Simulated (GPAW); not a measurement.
## Magnetic state of 1 ML Co on Ta(001), 3 substrate layers from several starts

Does 1 ML Co on Ta(001), 3 substrate layers prefer parallel or opposed moments, or none?

Program: GPAW 26.7.0. Level of theory: PBE; plane waves with GPAW's PAW setups, scalar-relativistic. Results are calculated unless marked as measured.

## (1) The structure

The cell holds 4 atoms: 3 Ta and 1 Co. Its edges and angles: a = 3.303 Å, b = 3.303 Å, c = 18.618 Å, α = 90.0°, β = 90.0°, γ = 90.0°. pseudomorphic film on the substrate's lattice, hard-sphere layer spacings, unrelaxed, 14 A of vacuum. Vacuum lies along c.

Coordinates:

```
Ta Co
1.0
     3.30256    0.00000    0.00000
     0.00000    3.30256    0.00000
     0.00000    0.00000   18.61756
Ta Co
3 1
Direct
  0.00000 0.00000 0.37599
  0.50000 0.50000 0.46468
  0.00000 0.00000 0.55338
  0.50000 0.50000 0.62401
```

## (2) Start 1: ferro +

The parallel start comes first: it fits the smallest cell, keeps the most symmetry and shows whether parallel moments form.

Contents of order1.py:

```python
import json
import numpy as np
from ase import Atoms
from ase.parallel import paropen, parprint
from gpaw import GPAW

atoms = Atoms(['Ta', 'Ta', 'Ta', 'Co'],
    cell=[[3.30256, 0.0, 0.0],
         [0.0, 3.30256, 0.0],
         [0.0, 0.0, 18.617558]],
    scaled_positions=[[0.0, 0.0, 0.375989],
         [0.5, 0.5, 0.464684],
         [0.0, 0.0, 0.553379],
         [0.5, 0.5, 0.624011]],
    pbc=True,
    magmoms=[0.0, 0.0, 0.0, 2.0])
atoms.calc = GPAW(mode={'name': 'pw', 'ecut': 500},
    xc='PBE',
    kpts={'size': (10, 10, 1), 'gamma': True},
    occupations={'name': 'fermi-dirac', 'width': 0.05},
    convergence={'density': 1e-05, 'energy': 1e-05},
    maxiter=250,
    symmetry={'tolerance': 1e-4},
    txt='order1.txt')
e = atoms.get_potential_energy(force_consistent=True)
res = {'free_energy': e, 'energy_sigma0': atoms.get_potential_energy(), 'fermi_energy': atoms.calc.get_fermi_level()}
res['moments'] = atoms.get_magnetic_moments().tolist()
res['total'] = atoms.get_magnetic_moment()
parprint('site moments (muB):', np.round(res['moments'], 3))
parprint(f"total moment: {res['total']:.3f} muB")
parprint(f'free energy: {e:.6f} eV')
atoms.calc.write('order1.gpw')
with paropen('results.json', 'w') as f:
    json.dump(res, f)
```

Started as:

```
> OMP_NUM_THREADS=1 mpirun -n 4 gpaw python order1.py > order1.log
```

Output:

```text
site moments (muB): [-0.036  0.009 -0.128  0.949]
total moment: 0.709 muB
free energy: -34.419921 eV

--- order1.txt ---
Input parameters:
  mode=PW(ecut=500),
  convergence={'density': 1e-05, 'energy': 1e-05},
  kpts=MonkhorstPack(size=(10, 10, 1), gamma=True),
  maxiter=250,
  occupations=Occupations(name='fermi-dirac', width=0.05),
  symmetry=Symmetry(tolerance=0.0001),
  xc=XC(name='PBE')

Diagonalizing LCAO Hamiltonian
Converting LCAO to pw mode
   .-------.
  /|       |
 * |       |
 | |       |
 | |       |
 | |       |
 | |       |
 | |       |
 | |       |
 | |       |
 | |  Co   |
 | |       |
 Ta|       |
 | |  Ta   |
 | |       |
 | |       |
 Ta|       |
 | |       |
 | |       |
 | |       |
 | |       |
 | |       |
 | |       |
 | .-------.
 |/       /
 *-------*

Atoms  # Å, Bohr magnetons
|   | symbol |        x |        y |         z |    initial magnetic moments |
|---|--------|----------|----------|-----------|-----------------------------|
| 0 |     Ta | 0.000000 | 0.000000 |  6.999997 | ( 0.0000,  0.0000,  0.0000) |
| 1 |     Ta | 1.651280 | 1.651280 |  8.651281 | ( 0.0000,  0.0000,  0.0000) |
| 2 |     Ta | 0.000000 | 0.000000 | 10.302566 | ( 0.0000,  0.0000,  0.0000) |
| 3 |     Co | 1.651280 | 1.651280 | 11.617561 | ( 0.0000,  0.0000,  2.0000) |

Unit cell  # Å
| periodic |        x |        y |         z |   lengths |    angles |
|----------|----------|----------|-----------|-----------|-----------|
|      yes | 3.302560 | 0.000000 |  0.000000 |  3.302560 | 90.000000 |
|      yes | 0.000000 | 3.302560 |  0.000000 |  3.302560 | 90.000000 |
|      yes | 0.000000 | 0.000000 | 18.617558 | 18.617558 | 90.000000 |

Number of symmetries: 8

BZ-sampling:
  Number of BZ points: 100
  Number of IBZ points: 21

  Monkhorst-Pack size: [10, 10, 1]
  Monkhorst-Pack shift: [0.05, 0.05, 0.0]

K-points  # in reciprocal-cell coordinates
|     |                                coordinates |     weight |
|-----|--------------------------------------------|------------|
|   0 | (  0.00000000,   0.00000000,   0.00000000) | 0.01000000 |
|   1 | (  0.10000000,   0.00000000,   0.00000000) | 0.04000000 |
|   2 | (  0.10000000,   0.10000000,   0.00000000) | 0.04000000 |
|   3 | (  0.20000000,   0.00000000,   0.00000000) | 0.04000000 |
|   4 | (  0.20000000,   0.10000000,   0.00000000) | 0.08000000 |
|   5 | (  0.20000000,   0.20000000,   0.00000000) | 0.04000000 |
|   6 | (  0.30000000,   0.00000000,   0.00000000) | 0.04000000 |
|   7 | (  0.30000000,   0.10000000,   0.00000000) | 0.08000000 |
|   8 | (  0.30000000,   0.20000000,   0.00000000) | 0.08000000 |
|   9 | (  0.30000000,   0.30000000,   0.00000000) | 0.04000000 |
| ... |                                            |            |
|  20 | (  0.50000000,   0.50000000,   0.00000000) | 0.01000000 |

Plane wave coefficients: 5200
Cutoff: 500.0 eV

Spin-components: 2 (collinear spins)
Bands:           34
Projectors:      24
Spin-degeneracy: 1
Datatype:        complex128

Parallelization:
  kpt:    4
  domain: 1
  band:   1

Density:
  Valence electrons: 48.0
  Components: 2
  Grid points: [18 18 98]
  Charge: 0.0  # |e|

Potential:
  Grid points: [18 18 98]

species:
  Ta:
    name:    Tantalum
    Z:       73.0
    valence: 13
    core:    60
    charge:  0.0  # [|e|]
    compensation charges:
      type: gauss
      rc: 0.42  # [Å]
      lmax: 2
    cutoffs:
      filter: 2.36  # [Å]
      core: 3.45  # [Å]
    projectors
    | kind |    occ | energy [eV] | rcut [Å] |
    |------|--------|-------------|----------|
    |   5s |  2.000 |     -72.790 |    1.365 |
    |   6s |  2.000 |      -5.429 |    1.365 |
    |   5p |  6.000 |     -39.427 |    1.349 |
    |   6p |  0.000 |      -1.396 |    1.349 |
    |   5d |  3.000 |      -3.603 |    1.307 |
    |    d |        |      23.609 |    1.307 |

    Using partial waves for Ta as LCAO basis

  Co:
    name:    Cobalt
    Z:       27.0
    valence: 9
    core:    18
    charge:  0.0  # [|e|]
    compensation charges:
      type: gauss
      rc: 0.32  # [Å]
      lmax: 2
    cutoffs:
      filter: 1.87  # [Å]
      core: 2.55  # [Å]
    projectors
    | kind |    occ | energy [eV] | rcut [Å] |
    |------|--------|-------------|----------|
    |   4s |  2.000 |      -5.469 |    1.005 |
    |   4p |  0.000 |      -1.277 |    1.058 |
    |   3d |  7.000 |      -8.205 |    1.005 |
    |    s |        |      21.742 |    1.005 |
    |    p |        |      25.934 |    1.058 |
    |    d |        |      19.007 |    1.005 |

    Using partial waves for Co as LCAO basis

Reference energy: -1310420.034108  # eV

eigensolver:
  PPCG
  Converge bands: occupied
  niter=2

density mixing:
  MSR1-Mixer
  Pratt-step length: 0.05
  Maximum mixing coefficient: 0.75
  Old densities: 10
  SVD Regularization: 0.005
  Good broyden scale: 1.0
  Trust region scale: 1.0
  Backstep threshold: 4.0
  History deletion threshold: 6.0
  Fourier metric: weight=20.0, sigma=0.015

occupation numbers:
  Fermi-Dirac:
    width: 0.0500  # eV

poisson solver:
  ecut: 4000.0  # eV

xc functional:
  name: PBE with 2 nearest neighbor stencil

convergence criteria:
- Maximum integral of absolute [dens]ity change: 1e-05 electrons / valence electron
- Maximum [total energy] change in last 3 cyles: 1e-05 eV / valence electron
- Maximum integral of absolute [eigenst]ate change: 4e-08 eV^2 / valence electron
maximum number of iterations: 250

SCF iterations
|iter     |      energy | eigst |  dens |  magmom |
|---------|-------------|-------|-------|---------|
|iter:   1|       0s |  -38.040298 | +0.14 |       |  +2.0035|
|iter:   2|       3s |  -36.802617 | -0.85 | -0.84 |  +1.9306|
|iter:   3|       6s |  -35.997895 | -1.46 | -0.90 |  +1.9353|
|iter:   4|       9s |  -34.913807 | -1.01 | -0.94 |  +1.8237|
|iter:   5|      11s |  -34.605083 | -1.79 | -1.12 |  +1.7325|
|iter:   6|      14s |  -34.485389 | -1.85 | -1.23 |  +1.6213|
|iter:   7|      17s |  -34.369629 | -1.65 | -1.32 |  +1.4410|
|iter:   8|      20s |  -34.358487 | -2.23 | -1.52 |  +1.2944|
|iter:   9|      23s |  -34.388440 | -2.82 | -1.74 |  +1.1134|
|iter:  10|      25s |  -34.406698 | -2.75 | -1.94 |  +0.9543|
|iter:  11|      28s |  -34.397416 | -3.09 | -2.12 |  +0.8696|
|iter:  12|      31s |  -34.397702 | -3.65 | -2.35 |  +0.8188|
|iter:  13|      34s |  -34.398698 | -3.83 | -2.67 |  +0.7497|
|iter:  14|      37s |  -34.398911 | -4.42 | -2.87 |  +0.7255|
|iter:  15|      40s |  -34.399026c| -5.04 | -3.19 |  +0.7173|
|iter:  16|      42s |  -34.399078c| -5.05 | -3.22 |  +0.7156|
|iter:  17|      45s |  -34.399120c| -5.27 | -3.32 |  +0.7102|
|iter:  18|      48s |  -34.399137c| -5.65 | -3.56 |  +0.7079|
|iter:  19|      51s |  -34.399164c| -5.94 | -3.82 |  +0.7081|
|iter:  20|      54s |  -34.399161c| -6.96 | -3.93 |  +0.7082|
|iter:  21|      57s |  -34.399161c| -6.79 | -4.09 |  +0.7078|
|iter:  22|      59s |  -34.399164c| -6.88 | -4.02 |  +0.7083|
|iter:  23|      62s |  -34.399163c| -7.33 | -4.41 |  +0.7090|
|iter:  24|      64s |  -34.399162c| -8.09c| -4.76 |  +0.7090|
|iter:  25|      65s |  -34.399163c| -8.06c| -4.92 |  +0.7092|
|iter:  26|      66s |  -34.399163c| -8.36c| -5.30c|  +0.7091|

Converged in 26 steps
Energy contributions relative to reference atoms: (reference = -1310420.034108)

Energy contributions:
  Kinetic:           5.469002
  Coulomb:          -9.584391
  Zero:             -0.695419
  External:          0.000000
  Xc:              -29.567598
  Entropy:          -0.041516
  Spinorbit:         0.000000
  ----------------------------
  Free energy:     -34.419921
  Extrapolated:    -34.399163

dipole moment: (-23.753151, -23.753151, -0.026547)  # |e|*Ang

Total magnetic moment: (0.000000, 0.000000, 0.709125)

Local magnetic moments
|        x |        y |         z |
|----------|----------|-----------|
| 0.000000 | 0.000000 | -0.036496 |  # Ta   0
| 0.000000 | 0.000000 |  0.008679 |  # Ta   1
| 0.000000 | 0.000000 | -0.127789 |  # Ta   2
| 0.000000 | 0.000000 |  0.949466 |  # Co   3

Fermi level: 1.201
Eigenvalues  # (at kpt = [0.000, 0.000, 0.000])
| band index |      eig [eV] | occ [0-1] |      eig [eV] | occ [0-1] |
|------------|---------------|-----------|---------------|-----------|
|          0 |       -66.879 |     1.000 |       -66.895 |     1.000 |
|        ... |               |           |               |           |
|         16 |        -1.558 |     1.000 |        -1.234 |     1.000 |
|         17 |        -1.268 |     1.000 |        -0.918 |     1.000 |
|         18 |        -0.135 |     1.000 |         0.398 |     1.000 |
|         19 |        -0.132 |     1.000 |         0.579 |     1.000 |
|         20 |        -0.132 |     1.000 |         0.579 |     1.000 |
|         21 |         0.307 |     1.000 |         1.049 |     0.954 |
|         22 |         0.589 |     1.000 |         1.061 |     0.942 |
|         23 |         1.168 |     0.659 |         1.316 |     0.092 |
|         24 |         1.597 |     0.000 |         1.564 |     0.001 |
|         25 |         1.597 |     0.000 |         1.564 |     0.001 |
|         26 |         2.335 |     0.000 |         2.361 |     0.000 |
|         27 |         2.427 |     0.000 |         2.373 |     0.000 |
|         28 |         2.427 |     0.000 |         2.373 |     0.000 |
|         29 |         3.254 |     0.000 |         3.360 |     0.000 |
|         30 |         4.151 |     0.000 |         4.131 |     0.000 |
|        ... |               |           |               |           |
|         33 |         4.969 |     0.000 |         4.938 |     0.000 |

No gap
No difference between direct/indirect transitions
```

It took 72 s on 4 MPI ranks of Arm Neoverse V2, shared host; peak memory 1 GiB; 4.8 min of CPU time.

Spin moment in the augmentation sphere by atom:

| atom | spin moment in the augmentation sphere (μB) |
| --- | --- |
| Ta1 | -0.036 |
| Ta2 | 0.009 |
| Ta3 | -0.128 |
| Co4 | 0.949 |

This step gave:

* magnetization: 0.7091 μB
* final state: ferromagnetic

After 26 cycles the largest moment stands at 0.949 μB.

## (3) Run 2 (antiferro q=(0,1/2,0) +-)

Another pattern of signs weighs the neighbour shells otherwise.

The cell is doubled to 8 atoms to hold this order. Its mesh is chosen so that both cells sample the same points.

Contents of order2.py:

```python
import json
import numpy as np
from ase import Atoms
from ase.parallel import paropen, parprint
from gpaw import GPAW

atoms = Atoms(['Ta', 'Ta', 'Ta', 'Ta', 'Ta', 'Ta', 'Co', 'Co'],
    cell=[[3.30256, 0.0, 0.0],
         [0.0, 6.60512, 0.0],
         [0.0, 0.0, 18.617558]],
    scaled_positions=[[0.0, 0.0, 0.375989],
         [0.0, 0.5, 0.375989],
         [0.5, 0.25, 0.464684],
         [0.5, 0.75, 0.464684],
         [0.0, 0.0, 0.553379],
         [0.0, 0.5, 0.553379],
         [0.5, 0.25, 0.624011],
         [0.5, 0.75, 0.624011]],
    pbc=True,
    magmoms=[0.0, 0.0, 0.0, 0.0, 0.0, 0.0, 2.0, -2.0])
atoms.calc = GPAW(mode={'name': 'pw', 'ecut': 500},
    xc='PBE',
    kpts={'size': (10, 5, 1), 'gamma': True},
    occupations={'name': 'fermi-dirac', 'width': 0.05},
    convergence={'density': 1e-05, 'energy': 1e-05},
    maxiter=250,
    symmetry={'tolerance': 1e-4},
    txt='order2.txt')
e = atoms.get_potential_energy(force_consistent=True)
res = {'free_energy': e, 'energy_sigma0': atoms.get_potential_energy(), 'fermi_energy': atoms.calc.get_fermi_level()}
res['moments'] = atoms.get_magnetic_moments().tolist()
res['total'] = atoms.get_magnetic_moment()
parprint('site moments (muB):', np.round(res['moments'], 3))
parprint(f"total moment: {res['total']:.3f} muB")
parprint(f'free energy: {e:.6f} eV')
atoms.calc.write('order2.gpw')
with paropen('results.json', 'w') as f:
    json.dump(res, f)
```

Started as:

```
> OMP_NUM_THREADS=1 mpirun -n 4 gpaw python order2.py > order2.log
```

Output:

```text
site moments (muB): [-0.    -0.     0.021 -0.021 -0.    -0.     0.872 -0.872]
total moment: 0.000 muB
free energy: -68.838534 eV

--- order2.txt ---
Input parameters:
  mode=PW(ecut=500),
  convergence={'density': 1e-05, 'energy': 1e-05},
  kpts=MonkhorstPack(size=(10, 5, 1), gamma=True),
  maxiter=250,
  occupations=Occupations(name='fermi-dirac', width=0.05),
  symmetry=Symmetry(tolerance=0.0001),
  xc=XC(name='PBE')

Diagonalizing LCAO Hamiltonian
Converting LCAO to pw mode
     .-------.
    /|       |
   / |       |
  /  |       |
 *   |       |
 |   |       |
 |   |       |
 |   |       |
 |   |       |
 |   |       |
 |   |  Co   |
 |   |       |
 | Ta|Co     |
 |   |  Ta   |
 Ta  |       |
 |   |Ta     |
 | Ta|       |
 |   |       |
 Ta  |       |
 |   |       |
 |   |       |
 |   |       |
 |   |       |
 |   .-------.
 |  /       /
 | /       /
 |/       /
 *-------*

Atoms  # Å, Bohr magnetons
|   | symbol |        x |        y |         z |    initial magnetic moments |
|---|--------|----------|----------|-----------|-----------------------------|
| 0 |     Ta | 0.000000 | 0.000000 |  6.999997 | ( 0.0000,  0.0000,  0.0000) |
| 1 |     Ta | 0.000000 | 3.302560 |  6.999997 | ( 0.0000,  0.0000,  0.0000) |
| 2 |     Ta | 1.651280 | 1.651280 |  8.651281 | ( 0.0000,  0.0000,  0.0000) |
| 3 |     Ta | 1.651280 | 4.953840 |  8.651281 | ( 0.0000,  0.0000,  0.0000) |
| 4 |     Ta | 0.000000 | 0.000000 | 10.302566 | ( 0.0000,  0.0000,  0.0000) |
| 5 |     Ta | 0.000000 | 3.302560 | 10.302566 | ( 0.0000,  0.0000,  0.0000) |
| 6 |     Co | 1.651280 | 1.651280 | 11.617561 | ( 0.0000,  0.0000,  2.0000) |
| 7 |     Co | 1.651280 | 4.953840 | 11.617561 | ( 0.0000,  0.0000, -2.0000) |

Unit cell  # Å
| periodic |        x |        y |         z |   lengths |    angles |
|----------|----------|----------|-----------|-----------|-----------|
|      yes | 3.302560 | 0.000000 |  0.000000 |  3.302560 | 90.000000 |
|      yes | 0.000000 | 6.605120 |  0.000000 |  6.605120 | 90.000000 |
|      yes | 0.000000 | 0.000000 | 18.617558 | 18.617558 | 90.000000 |

Number of symmetries: 2

BZ-sampling:
  Number of BZ points: 50
  Number of IBZ points: 18

  Monkhorst-Pack size: [10, 5, 1]
  Monkhorst-Pack shift: [0.05, 0.0, 0.0]

Plane wave coefficients: 10384
Cutoff: 500.0 eV

Spin-components: 2 (collinear spins)
Bands:           62
Projectors:      48
Spin-degeneracy: 1
Datatype:        complex128

Parallelization:
  kpt:    4
  domain: 1
  band:   1

Density:
  Valence electrons: 96.0
  Components: 2
  Grid points: [18 35 98]
  Charge: 0.0  # |e|

Potential:
  Grid points: [18 35 98]

[... setups left out ...]
Reference energy: -2620840.068217  # eV

eigensolver:
  PPCG
  Converge bands: occupied
  niter=2

density mixing:
  MSR1-Mixer
  Pratt-step length: 0.05
  Maximum mixing coefficient: 0.75
  Old densities: 10
  SVD Regularization: 0.005
  Good broyden scale: 1.0
  Trust region scale: 1.0
  Backstep threshold: 4.0
  History deletion threshold: 6.0
  Fourier metric: weight=20.0, sigma=0.015

occupation numbers:
  Fermi-Dirac:
    width: 0.0500  # eV

poisson solver:
  ecut: 4000.0  # eV

xc functional:
  name: PBE with 2 nearest neighbor stencil

convergence criteria:
- Maximum integral of absolute [dens]ity change: 1e-05 electrons / valence electron
- Maximum [total energy] change in last 3 cyles: 1e-05 eV / valence electron
- Maximum integral of absolute [eigenst]ate change: 4e-08 eV^2 / valence electron
maximum number of iterations: 250

SCF iterations
|iter     |      energy | eigst |  dens |  magmom |
|---------|-------------|-------|-------|---------|
|iter:   1|       0s |  -76.107053 | +0.18 |       |  +0.0000|
|iter:   2|       9s |  -73.463482 | -0.57 | -0.84 |  +0.0000|
|iter:   3|      19s |  -71.835074 | -1.17 | -0.95 |  -0.0000|
|iter:   4|      28s |  -69.823058 | -0.81 | -0.95 |  -0.0000|
|iter:   5|      38s |  -69.240593 | -1.53 | -1.15 |  -0.0000|
|iter:   6|      47s |  -69.025169 | -1.69 | -1.25 |  -0.0000|
|iter:   7|      57s |  -68.796374 | -1.44 | -1.34 |  +0.0000|
|iter:   8|      66s |  -68.729540 | -2.12 | -1.52 |  -0.0000|
|iter:   9|      75s |  -68.784593 | -2.52 | -1.78 |  +0.0000|
|iter:  10|      85s |  -68.819988 | -2.46 | -1.93 |  -0.0000|
[... 17 iterations left out ...]
|iter:  28|     255s |  -68.800052c| -6.24 | -3.92 |  +0.0000|
|iter:  29|     264s |  -68.800051c| -6.89 | -4.17 |  +0.0000|
|iter:  30|     273s |  -68.800174c| -5.44 | -4.11 |  +0.0002|
|iter:  31|     283s |  -68.800056c| -5.55 | -3.24 |  +0.0000|
|iter:  32|     292s |  -68.800058c| -6.75 | -4.62 |  +0.0001|
|iter:  33|     302s |  -68.800058c| -7.43c| -4.50 |  +0.0001|
|iter:  34|     309s |  -68.800062c| -7.46c| -4.74 |  +0.0001|
|iter:  35|     316s |  -68.800063c| -7.73c| -4.51 |  +0.0001|
|iter:  36|     320s |  -68.800066c| -7.71c| -4.94 |  +0.0001|
|iter:  37|     325s |  -68.800069c| -7.81c| -5.16c|  +0.0000|

Converged in 37 steps
Energy contributions relative to reference atoms: (reference = -2620840.068217)

Energy contributions:
  Kinetic:          10.648156
  Coulomb:         -18.993840
  Zero:             -1.392502
  External:          0.000000
  Xc:              -59.023417
  Entropy:          -0.076930
  Spinorbit:         0.000000
  ----------------------------
  Free energy:     -68.838534
  Extrapolated:    -68.800069

dipole moment: (-47.506557, -47.506563, -0.064972)  # |e|*Ang

Total magnetic moment: (0.000000, 0.000000, 0.000050)

Local magnetic moments
|        x |        y |         z |
|----------|----------|-----------|
| 0.000000 | 0.000000 | -0.000005 |  # Ta   0
| 0.000000 | 0.000000 | -0.000004 |  # Ta   1
| 0.000000 | 0.000000 |  0.020665 |  # Ta   2
| 0.000000 | 0.000000 | -0.020651 |  # Ta   3
| 0.000000 | 0.000000 | -0.000004 |  # Ta   4
| 0.000000 | 0.000000 | -0.000002 |  # Ta   5
| 0.000000 | 0.000000 |  0.872270 |  # Co   6
| 0.000000 | 0.000000 | -0.872216 |  # Co   7

Fermi level: 1.203
Eigenvalues  # (at kpt = [0.000, 0.000, 0.000])
| band index |      eig [eV] | occ [0-1] |      eig [eV] | occ [0-1] |
|------------|---------------|-----------|---------------|-----------|
|          0 |       -66.906 |     1.000 |       -66.906 |     1.000 |
|        ... |               |           |               |           |
|         40 |         0.260 |     1.000 |         0.260 |     1.000 |
|         41 |         0.485 |     1.000 |         0.485 |     1.000 |
|         42 |         0.590 |     1.000 |         0.590 |     1.000 |
|         43 |         0.648 |     1.000 |         0.648 |     1.000 |
|         44 |         0.924 |     0.996 |         0.924 |     0.996 |
|         45 |         0.956 |     0.993 |         0.956 |     0.993 |
|         46 |         0.961 |     0.992 |         0.961 |     0.992 |
|         47 |         1.158 |     0.712 |         1.158 |     0.712 |
|         48 |         1.252 |     0.273 |         1.252 |     0.273 |
|         49 |         1.570 |     0.001 |         1.570 |     0.001 |
|         50 |         1.570 |     0.001 |         1.570 |     0.001 |
|         51 |         2.122 |     0.000 |         2.122 |     0.000 |
|         52 |         2.298 |     0.000 |         2.298 |     0.000 |
|         53 |         2.337 |     0.000 |         2.337 |     0.000 |
|         54 |         2.387 |     0.000 |         2.387 |     0.000 |
|         55 |         2.390 |     0.000 |         2.390 |     0.000 |
|        ... |               |           |               |           |
|         61 |         4.132 |     0.000 |         4.132 |     0.000 |

No gap
No difference between direct/indirect transitions
```

The job ended after 5.7 min (4 MPI ranks; peak memory 1.8 GiB).

Spin moment in the augmentation sphere by atom:

| atom | spin moment in the augmentation sphere (μB) |
| --- | --- |
| Ta1 | 0.000 |
| Ta2 | 0.000 |
| Ta3 | 0.021 |
| Ta4 | -0.021 |
| Ta5 | 0.000 |
| Ta6 | 0.000 |
| Co7 | 0.872 |
| Co8 | -0.872 |

This step gave:

- magnetization: 0 μB
- final state: antiferromagnetic

It lies 0.654 meV a seeded atom over the first start, and its largest moment is 0.872 μB against 0.949 μB.

(Part 1 of 2 ends here.)

[Logs and program files are shortened in this print: banners, set-up blocks, solver, clock and traceback lines can be left out without a mark of their own.]

[Logs are printed without paths, hosts, clocks, repeated set-up lines and the standing remarks that a program may print on its own settings, such as how far it seeks lower states.]

[Hosts, paths, dates, database ids (printed as entryN), source tags and the programs' standing remarks are cut or masked in the printed files.]

[Where a cell is said to come from a database of computed structures, the database is the Materials Project.]
